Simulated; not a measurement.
Entries from a set of simulations; values are calculated unless marked as measured.

```
! title: 1T-NbSTe bilayer (like faces together) in a perpendicular field
! method: plane-wave DFT, PBEsol-D3(BJ), built-in PAW (and 2 further levels or steps)
! program: unnamed code
! settings of one run: cutoff 420 eV, 12×12×1 k-mesh, smearing width 0.05 eV, 2 layers, stack 1T-NbSTe bilayer (like faces together), PAW set soft 2
! cost: 11 runs, 8 min in all on 4 threads of Arm Neoverse V2, shared host (the runs of this entry)
! notes: The program’s warnings: xc potential rough in thin density. The first relaxation ran with spin and lost its moment, and the later runs have none; other magnetic states were not tried. Spin-orbit coupling is left out, which matters for the bands of elements this heavy.
! gap without field: none
! work function, upper face: 4.38 eV
! equivalent conductor thickness, atoms held: 12.2 Å
! equivalent conductor thickness, atoms relaxed: 12.2 Å
CELL_PARAMETERS angstrom
3.41346 0.00000 0.00000
-1.70673 2.95614 0.00000
0.00000 0.00000 27.38775
ATOMIC_POSITIONS crystal
Te 0.66667 0.33333 0.32861
Nb 0.00000 0.00000 0.40044
S 0.33333 0.66667 0.45285
Te 0.00000 0.00000 0.67139
Nb 0.33333 0.66667 0.59962
S 0.66667 0.33333 0.54704
```

[Logs are printed without paths, hosts, clocks, repeated set-up lines and the standing remarks that a program may print on its own settings, such as how far it seeks lower states.]

[Hosts, paths, dates, database ids (printed as entryN), source tags and the programs' standing remarks are cut or masked in the printed files.]

[Maps of the electrostatic potential energy from the program leave out the sawtooth potential of an applied field or a dipole correction, so their vacuum need not be flat; planar profiles and work functions include it.]
